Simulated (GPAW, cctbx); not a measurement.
# GaSb under hydrostatic strain (HSE06): the 111 structure factor

Question: how do the X-ray and electron structure factors of 111 follow the lattice constant, and does the bonding part keep its size?

GaSb (F-43m, 8 atoms in the cube) is run at 7 fixed lattice constants; settings at the smallest: HSE06, 500 eV, 4×4×4 k-points, Fermi–Dirac width 0.02 eV. All densities: GPAW, HSE06, all-electron density rebuilt from PAW with PBE cores, static atoms, no spin–orbit coupling; “free” means superposed spherical PBE atoms. The hybrid runs use crystal symmetry and one coarse mesh, with no separate check of either. F and V are absolute values.

| a (Å) | d (Å) | F free (e) | F crystal (e) | ΔF (e) | V free (V) | V crystal (V) | Δρ at the bond midpoint (e/Å³) |
| --- | --- | --- | --- | --- | --- | --- | --- |
| 5.9712 | 3.4475 | 207.80 | 208.47 | +0.67 | 7.914 | 7.743 | +0.13 |
| 6.0645 | 3.5013 | 208.47 | 209.11 | +0.64 | 7.624 | 7.462 | +0.13 |
| 6.1454 | 3.5480 | 209.03 | 209.65 | +0.62 | 7.384 | 7.230 | +0.12 |
| 6.2200 | 3.5911 | 209.54 | 210.13 | +0.59 | 7.171 | 7.025 | +0.12 |
| 6.3009 | 3.6378 | 210.07 | 210.64 | +0.57 | 6.949 | 6.810 | +0.11 |
| 6.4688 | 3.7348 | 211.14 | 211.66 | +0.52 | 6.516 | 6.392 | +0.10 |

**Problem.** Fit |V(111)| of the crystal against a and predict it at a = 6.3817 Å.

Take x = a − 6.2. Least squares by hand for |V| = A + B·x, n = 6: Σx = -0.02920, Σy = 42.6620, Σx² = 0.156525, Σxy = -0.6317. B = (nΣxy − ΣxΣy)/(nΣx² − (Σx)²) = -2.7115, A = (Σy − BΣx)/n = 7.0971. Residuals: +0.025, -0.003, -0.015, -0.018, -0.014, +0.024 V.

At x = 0.1817 the line gives 6.604 V.

A parabola through the same points has an x² coefficient of +0.6939 (r.m.s. residual 0.001, against 0.018 for the line) and gives 6.604 V.

The withheld run gives 6.605 V: the line misses by -0.001 and the parabola by -0.001 V, on a range of 1.351 V across the series. The line's close hit is chance: its residuals are curved and cross zero near this point. Its full row: a (Å) 6.3817, d (Å) 3.6845, F free (e) 210.60, F crystal (e) 211.14, ΔF (e) +0.55, V free (V) 6.736, V crystal (V) 6.605, Δρ at the bond midpoint (e/Å³) +0.11.

|V| falls by 0.169 V, or 2.4 %, for each per cent of expansion. The bonding part ΔF goes from +0.67 e at the smallest cell to +0.52 e at the largest, so it shrinks as the cell expands. In V it is worth -2.2 to -1.9 %.

Measured cost of this study's runs, whether or not they are used above (GaSb), on shared hosts:

| program | run | level | atoms | k-mesh | cutoff | hardware | runs | wall time |
| --- | --- | --- | --- | --- | --- | --- | --- | --- |
| GPAW | SCF and density | HSE06 | 2 | 4×4×4 | 500 eV | 4 MPI ranks of Arm Neoverse V2 | 1 | 8.3 min |
| cctbx | structure factors | – | – | – | – | 1 thread of Arm Neoverse V2 | 1 | 0.24 s |
| GPAW | SCF and density | HSE06 | 2 | 4×4×4 | 500 eV | 4 MPI ranks of Arm Neoverse N1 | 5 | 19 to 28 min each |
| cctbx | structure factors | – | – | – | – | 1 thread of Arm Neoverse N1 | 5 | 0.4 to 1.1 s each |
| GPAW | SCF and density | HSE06 | 2 | 4×4×4 | 500 eV | 4 MPI ranks of Arm Neoverse V1 | 1 | 13 min |
| cctbx | structure factors | – | – | – | – | 1 thread of Arm Neoverse V1 | 1 | 0.34 s |

Each time is that of one step. Some steps read the files of earlier runs, which need not all be listed here.
